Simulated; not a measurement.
# F-GaN-H chair monolayer in a perpendicular field

Aim: how the F-GaN-H chair monolayer screens a field along its normal, and what the field does to its bands. A positive field points along +c.

Program: an electronic-structure code. Level of theory: plane-wave DFT, PBE-D3(BJ), built-in PAW, in the first sound run; inputs show where later runs differ. Results are calculated unless marked as measured.

This is a report of a sequence of runs, with most program output left out.

## 1. Set-up

The cell holds 4 atoms: 1 H, 1 N, 1 Ga and 1 F. Its edges and angles: a = 3.184 Å, b = 3.184 Å, c = 37.953 Å, α = 90.0°, β = 90.0°, γ = 120.0°. Vacuum lies along c.

As a file:

```
H N Ga F
1.0
     3.18450    0.00000    0.00000
    -1.59225    2.75786    0.00000
     0.00000    0.00000   37.95333
H N Ga F
1 1 1 1
Direct
  0.66667 0.33333 0.45451
  0.66667 0.33333 0.48138
  0.33333 0.66667 0.49833
  0.33333 0.66667 0.54549
```

## 2. Relaxing the slab

The starting cell is a guess, so the in-plane lattice and the atoms are relaxed first, with the slab cut off from its images along the normal.

The input, input.yaml:

```yaml
crystal:
  lattice:
    - [3.1845, 0.0, 0.0]
    - [-1.59225, 2.7578578984, 0.0]
    - [0.0, 0.0, 37.9533333354]
  atoms:
    - { symbol: H, position: [0.6666666667, 0.3333333333, 0.4545055331] }
    - { symbol: "N", position: [0.6666666667, 0.3333333333, 0.4813806429] }
    - { symbol: Ga, position: [0.3333333333, 0.6666666667, 0.498331284] }
    - { symbol: F, position: [0.3333333333, 0.6666666667, 0.5454944669] }
  periodic: [true, true, false]
kpoints:
  mp_grid: { grid: [12, 12, 1] }
hamiltonian:
  xc: pbe
  dispersion: d3bj
scf:
  occupations: { method: fermi_dirac, width: 0.05 }
  convergence: { dr2_threshold: 1.0e-09 }
relax:
  f_tol: 0.004
  max_steps: 90
  cell: {}
output:
  write_potential: true
  write_density: true
  volumetric_format: npy
```

Launch:

```
$ dft run input.yaml --threads 2 --pin off --max-ram 3072MiB --backend cpu --events-out ev --progress --plain --runs-dir out
```

The job ended after 61 s (2 threads of Arm Neoverse V1, shared host; peak memory 0.55 GiB).

Step by step:

```
step  energy less that of the first step (eV)  largest force component (eV/Å)  volume (Å³)
   1                                   0.0000                          2.1169       333.32
   2                                  -0.0621                          0.9340       338.56
   3                                  -0.0767                          0.1417       344.74
   4                                  -0.0768                          0.0087       345.40
   5                                  -0.0767                          0.0020       345.58
  6*                                  -0.0850                          0.0013       345.58
   7                                  -0.0846                          0.0021       346.64
  8*                                  -0.0852                          0.0020       346.64
```

Relaxation steps marked * repeat the geometry before them on a plane-wave basis chosen anew for their cell, so energy and pressure can jump there.

Forces are held to the 6 operations that the run works with; a distortion that breaks them can't arise in this run.

```
cell as run  before  after  change
      a (Å)   3.184  3.247  +2.0 %
      b (Å)   3.184  3.247  +2.0 %
```

The atoms that moved most (Å, along periodic axes as changes of fractional coordinates times the final cell, across vacuum about the mean position):

```
atom     dx     dy      dz  length
 Ga3  0.000  0.000   0.029   0.029
  F4  0.000  0.000  -0.028   0.028
```

The relaxed structure:

```
H N Ga F
1.0
     3.24749    0.00000    0.00000
    -1.62375    2.81241    0.00000
     0.00000    0.00000   37.95333
H N Ga F
1 1 1 1
Direct
  0.66667 0.33333 0.45442
  0.66667 0.33333 0.48144
  0.33333 0.66667 0.49909
  0.33333 0.66667 0.54476
```

Numbers from this step:

* gap on the k-mesh: 2.338 eV

The lattice constant a goes from 3.184 to 3.247 Å.

## 3. Single point, field 0, start network

A sawtooth potential applies the field, turning back in the middle of the vacuum. With the dipole correction the typed value is the field outside the slab. The induced dipole is small, so the SCF threshold is tight.

The cell differs from the one that the last finished run ended in (c 37.953 → 21.429 Å).

The input, input.yaml:

```yaml
crystal:
  lattice:
    - [3.247492291, 0.0, 0.0]
    - [-1.6237461455, 2.8124108226, 0.0]
    - [0.0, 0.0, 21.4285327342]
  atoms:
    - { symbol: H, position: [0.6666666667, 0.3333333333, 0.4200007584] }
    - { symbol: "N", position: [0.6666666667, 0.3333333333, 0.4678628101] }
    - { symbol: Ga, position: [0.3333333333, 0.6666666667, 0.4991230554] }
    - { symbol: F, position: [0.3333333333, 0.6666666667, 0.5799992416] }
kpoints:
  mp_grid: { grid: [18, 18, 1] }
  band_path:
    path: [[0, 0, 0], [0.5, 0, 0], [0.33333333, 0.33333333, 0], [0, 0, 0]]
    npoints: 16
hamiltonian:
  xc: pbe
  dispersion: d3bj
scf:
  occupations: { method: fermi_dirac, width: 0.02585 }
  convergence: { dr2_threshold: 1.0e-10 }
efield:
  axis: 3
  dipole_correction: true
  ramp_position: 0.97
  ramp_width: 0.06
  amplitude: 0
output:
  dos: { projected: true, e_range: [-6, 5] }
  bader: true
  write_potential: true
  write_density: true
  volumetric_format: npy
  elf: true
```

Elapsed: 38 s, on 2 threads; peak memory 0.47 GiB.

Numbers from this step:

```yaml
gap_on_the_k_mesh: 2.339 eV
dipole_along_the_normal: -0.3671 e·Å
gap_along_the_path: 2.339 eV
smallest_direct_gap_along_the_path: 2.339 eV
step_between_the_vacuum_levels: 7.274 eV
ionisation_energy_upper_face: 11.00 eV
electron_affinity_upper_face: 8.657 eV
ionisation_energy_lower_face: 3.722 eV
gap_the_smaller_of_path_and_mesh: 2.339 eV
```

Running mean over a fixed 2.5 Å (it still follows the layers) of the planar mean; the ramp of the sawtooth is left out. Table of electron's electrostatic potential energy less the Fermi level by z:

```
z (Å)  electron's electrostatic potential energy less the Fermi level (eV)
  3.0                                                                 2.52
  3.5                                                                 2.52
  4.0                                                                 2.52
  4.5                                                                 2.52
  5.0                                                                 2.52
  5.5                                                                 2.52
  6.0                                                                 2.52
  6.5                                                                 2.51
  7.0                                                                 2.48
  7.5                                                                 2.32
  8.0                                                                 1.85
  8.5                                                                 1.01
  9.0                                                                -1.34
  9.5                                                                -3.54
 10.0                                                                -4.90
 10.5                                                                -4.82
 11.0                                                                -4.09
 11.5                                                                -1.86
 12.0                                                                 1.36
 12.5                                                                 4.31
 13.0                                                                 6.19
 13.5                                                                 7.65
 14.0                                                                 9.18
 14.5                                                                 9.73
 15.0                                                                 9.78
 15.5                                                                 9.79
 16.0                                                                 9.79
 16.5                                                                 9.79
 17.0                                                                 9.79
 17.5                                                                 9.79
 18.0                                                                 9.79
```

The density of states has structure finer than the step of the table below, so its rows give means over 0.25 eV, whole bins alone (the curve runs from -6 to 3.13 eV). Peaks (eV: height): -2.940: 20.8, -2.030: 8.89, -1.400: 9.07.

Density of states against energy, zero at the Fermi level of the run, which the smearing sets inside the gap; means over each step:

energy (eV), density of states (states/eV a cell) and a bar:
```
    -5.75        1.0 #####
    -5.50        0.7 ###
    -5.25        0.6 ###
    -5.00        0.5 ##
    -4.75        0.7 ###
    -4.50        0.7 ###
    -4.25        0.8 ###
    -4.00        0.8 ####
    -3.75        0.9 ####
    -3.50        1.1 #####
    -3.25        1.5 #######
    -3.00        6.7 ##############################
    -2.75        2.8 #############
    -2.50        1.1 #####
    -2.25        2.3 ##########
    -2.00        4.9 ######################
    -1.75        2.7 ############
    -1.50        5.0 ######################
    -1.25        2.7 ############
    -1.00        0.0 
    -0.75        0.0 
    -0.50        0.0 
    -0.25        0.0 
     0.00        0.0 
     0.25        0.0 
     0.50        0.0 
     0.75        0.0 
     1.00        0.0 
     1.25        0.2 #
     1.50        0.2 #
     1.75        0.3 #
     2.00        0.3 ##
     2.25        0.4 ##
     2.50        0.4 ##
     2.75        0.6 ###
     3.00        0.7 ###
```

Projected DOS per atom over height of the atomic layer and energy from the Fermi level. Layers: H N Ga F from below.

Ten even steps from '0' (0.00 states/eV) to '9' (3.34 states/eV), each cell a mean:
```
0000
0000
0000
0000
0000
0000
0000
0000
0000
0000
0105
0009
0109
0200
0419
0201
0100
0100
0100
0100
0100
0200
```
Columns: height of the atomic layer (Å) from 9 to 12.4 (not evenly spaced); rows upwards: energy from the Fermi level (eV) from -5.96 to 3.13.

Electronic bands along the path, in eV, zero at the Fermi level of the run, which the smearing sets inside the gap:

```
  point  band 10  band 11  band 12  band 13  band 14  band 15  band 16  band 17
      Γ    -1.86    -1.86    -1.20    -1.20     1.14     2.65     3.48     5.00
halfway    -2.89    -2.48    -1.85    -1.31     2.58     4.07     4.75     5.96
      M    -3.02    -3.01    -2.25    -1.40     4.36     5.35     6.16     6.98
halfway    -3.97    -2.94    -2.13    -1.61     5.30     5.71     6.55     7.20
      K    -4.89    -2.94    -1.95    -1.89     6.45     6.72     6.73     6.85
halfway    -3.12    -2.79    -1.83    -1.44     2.99     4.52     5.18     6.23
      Γ    -1.86    -1.86    -1.20    -1.20     1.14     2.65     3.48     5.00
```

Valence density in the ca plane at fractional y = 0.333, with atoms of H and N within 0.2 Å of it. It is the smooth field of the valence electrons, not physical close to the nuclei.

Ten steps, logarithmic in the rise over the least value, from '0' (0.0 e/Å³) to '9' (3.5 e/Å³), each cell a mean:
```
00000000000000000134676542222100000000000000
00000000000000001367899742110000000000000000
00000000000000001478999742100000000000000000
00000000000000001357898742111000000000000000
00000000000000000134566542222210000000000000
00000000000000000012345543344310000000000000
00000000000000000001234543344320000000000000
00000000000000000012345443333310000000000000
```
Columns run along c (16.0 Å, from fractional 0.11 to 0.86 of the cell), rows up along a (3.2 Å). Atoms in or near the plane, at fractional coordinates: H at (0.42, 0.67), N at (0.47, 0.67).

ELF in the ca plane at fractional y = 0.333, with atoms of H and N within 0.2 Å of it. It is the smooth field of the valence electrons, not physical close to the nuclei.

Ten even steps from '0' (0.00) to '9' (0.99), each cell a mean:
```
00000000000000002455677520011100000000000000
00000000000000036898757740000000000000000000
00000000000000137999724740000000000000000000
00000000000000026898767740000000000000000000
00000000000000002344577520012100000000000000
00000000000000000001232211245420000000000000
00000000000000000000111111356531000000000000
00000000000000000001233211245420000000000000
```
Columns run along c (16.0 Å, from fractional 0.11 to 0.86 of the cell), rows up along a (3.2 Å). Atoms in or near the plane, at fractional coordinates: H at (0.42, 0.67), N at (0.47, 0.67).

Electrostatic potential energy in the ca plane at fractional y = 0.333, with atoms of H and N within 0.2 Å of it. With pseudopotentials it is smooth inside the atoms' cores, unlike the true potential.

Values in eV, 5 rows by 16 columns, each cell a mean:
```
  2   1   1   1   0   0  -1  -5 -14  -6   1   4   5   5   4   4
  2   1   1   1   0   0  -1 -20 -27 -11   2   4   5   5   4   4
  2   1   1   1   0   0  -1  -5 -14  -6   1   4   5   5   4   4
  2   1   1   1   0   0   0   0  -4  -9   0   4   5   5   4   4
  2   1   1   1   0   0   0   0  -4  -9   0   4   5   5   4   4
```
Columns run along c (16.0 Å, from fractional 0.07 to 0.82 of the cell; values clipped at the 3rd and 97th percentile), rows up along a (3.2 Å). Atoms in or near the plane, at fractional coordinates: H at (0.42, 0.67), N at (0.47, 0.67).

The gap is 2.34 eV, with the valence edge 11.00 eV and the conduction edge 8.66 eV under the upper vacuum level.

## 4. Single point, field 0.03 V/Å

input.yaml: that of step 3 with these lines changed.

```diff
@@ -26,6 +26,4 @@
   ramp_width: 0.06
-  amplitude: 0
+  amplitude: 0.03
 output:
-  dos: { projected: true, e_range: [-6, 5] }
-  bader: true
   write_potential: true
@@ -33,2 +31 @@
   volumetric_format: npy
-  elf: true
```

The job ended after 14 s (2 threads; peak memory 0.45 GiB).

The dipole is -0.362 e·Å, 0.00511 e·Å from its value without field, and the gap 2.300 eV.

## 5. Single point, field -0.03 V/Å

input.yaml: that of step 4 with these lines changed.

```diff
@@ -26,3 +26,3 @@
   ramp_width: 0.06
-  amplitude: 0.03
+  amplitude: -0.03
 output:
```

Elapsed: 15 s, on 2 threads; peak memory 0.45 GiB.

The dipole is -0.372 e·Å, -0.00510 e·Å from its value without field, and the gap 2.377 eV.

## 6. Single point, field 0.15 V/Å

input.yaml: that of step 5 with these lines changed.

```diff
@@ -24,5 +24,5 @@
   dipole_correction: true
-  ramp_position: 0.97
-  ramp_width: 0.06
-  amplitude: -0.03
+  ramp_position: 0.9193
+  ramp_width: 0.1736
+  amplitude: 0.15
 output:
```

Elapsed: 15 s, on 2 threads; peak memory 0.45 GiB.

The dipole is -0.341 e·Å, 0.0257 e·Å from its value without field, and the gap 2.128 eV.

## 7. Single point, field 0.25 V/Å

input.yaml: that of step 6 with these lines changed.

```diff
@@ -26,3 +26,3 @@
   ramp_width: 0.1736
-  amplitude: 0.15
+  amplitude: 0.25
 output:
```

It took 15 s on 2 threads; peak memory 0.45 GiB.

The dipole is -0.324 e·Å, 0.0430 e·Å from its value without field, and the gap 1.956 eV.

## 8. Atoms held, field -0.25 V/Å

input.yaml: that of step 7 with these lines changed.

```diff
@@ -26,4 +26,6 @@
   ramp_width: 0.1736
-  amplitude: 0.25
+  amplitude: -0.25
 output:
+  dos: { projected: true, e_range: [-6, 5] }
+  bader: true
   write_potential: true
@@ -31 +33,2 @@
   volumetric_format: npy
+  elf: true
```

Wall time 40 s (2 threads); peak memory 0.46 GiB.

The dipole is -0.409 e·Å, -0.0423 e·Å from its value without field, and the gap 2.616 eV.

## 9. Response, atoms held

This step: plane-wave DFT, PBE-D3(BJ), built-in PAW; response to a field along the normal, atoms held.

The dipoles give the slope, and the difference of two potentials shows where the field is screened.

This step gave:

* equivalent conductor thickness p/(ε₀AE): 3.375 Å
* distance between the outer atoms: 3.429 Å

Table of dipole of the cell by applied field:

```
applied field (V/Å)  dipole of the cell (e·Å)
             -0.250                    -0.409
             -0.030                    -0.372
              0.000                    -0.367
              0.030                    -0.362
              0.150                    -0.341
              0.250                    -0.324
```

Local field over the applied field, running mean. From the potentials at -0.03 and 0.03 V/Å; running mean over 2.5 Å. Local field over applied field against z:

```
z (Å)  local field over applied field
 4.02                           1.000
 4.32                           1.000
 4.76                           1.000
 5.06                           0.999
 5.51                           0.998
 5.80                           0.996
 6.25                           0.991
 6.55                           0.983
 6.85                           0.970
 7.29                           0.929
 7.59                           0.880
 8.04                           0.766
 8.33                           0.675
 8.78                           0.533
 9.08                           0.433
 9.37                           0.344
 9.82                           0.258
10.12                           0.238
10.57                           0.238
10.86                           0.247
11.31                           0.280
11.61                           0.324
12.05                           0.420
12.35                           0.486
12.65                           0.551
13.10                           0.666
13.39                           0.751
13.84                           0.865
14.14                           0.926
14.58                           0.976
14.88                           0.990
15.18                           0.996
15.62                           0.999
15.92                           1.000
16.37                           1.000
16.67                           1.000
17.11                           1.000
17.41                           1.000
```

Electrons, planar mean, per unit field. The induced electron density by z:

```
z (Å)  induced electron density (e/Å³ per V/Å)
 4.02                                   4.1e-7
 4.32                                   7.5e-7
 4.76                                   1.7e-6
 5.06                                   3.3e-6
 5.51                                   8.6e-6
 5.80                                   1.6e-5
 6.25                                   4.0e-5
 6.55                                   7.5e-5
 6.85                                   1.4e-4
 7.29                                   3.4e-4
 7.59                                   6.1e-4
 8.04                                  0.00139
 8.33                                  0.00227
 8.78                                  0.00362
 9.08                                  0.00304
 9.37                                  0.00132
 9.82                                   6.0e-4
10.12                                  0.00148
10.57                                  -0.0021
10.86                                 -0.00283
11.31                                   3.9e-4
11.61                                  0.00163
12.05                                 -0.00102
12.35                                 -0.00104
12.65                                  -0.0025
13.10                                 -0.00343
13.39                                 -0.00198
13.84                                  -6.4e-4
14.14                                  -2.8e-4
14.58                                  -7.1e-5
14.88                                  -2.7e-5
15.18                                  -1.0e-5
15.62                                  -2.7e-6
15.92                                  -1.2e-6
16.37                                   2.6e-8
16.67                                   1.5e-7
17.11                                  -2.1e-7
17.41                                  -1.8e-7
```

The smaller of the gaps on the path and on the k-mesh, counted as 0 under 0.03 eV. Table of gap by applied field:

```
applied field (V/Å)  gap (eV)
             -0.250      2.62
             -0.030      2.38
              0.000      2.34
              0.030      2.30
              0.150      2.13
              0.250      1.96
```

By hand: between -0.03 and 0.03 V/Å the dipole changes by 0.01022 e·Å, a slope of 0.1703 e·Å²/V. A perfect conductor of thickness t has p = ε₀AEt, so t = 180.95 × 0.1703 / 9.133 = 3.37 Å (e/ε₀ = 180.95 V·Å, A in Å²).

The induced dipole is that of a conductor 3.37 Å thick.

(Part 1 of 2 ends here.)

[Logs are printed without paths, hosts, clocks, repeated set-up lines and the standing remarks that a program may print on its own settings, such as how far it seeks lower states.]

[Hosts, paths, dates, database ids (printed as entryN), source tags and the programs' standing remarks are cut or masked in the printed files.]

[Maps of the electrostatic potential energy from the program leave out the sawtooth potential of an applied field or a dipole correction, so their vacuum need not be flat; planar profiles and work functions include it.]

[The density of states shown here was stored with 400 of the rows of the run's finer table, so its peaks can read low, often by over a quarter, or be missed, and its means over a window can be off by a tenth or more.]
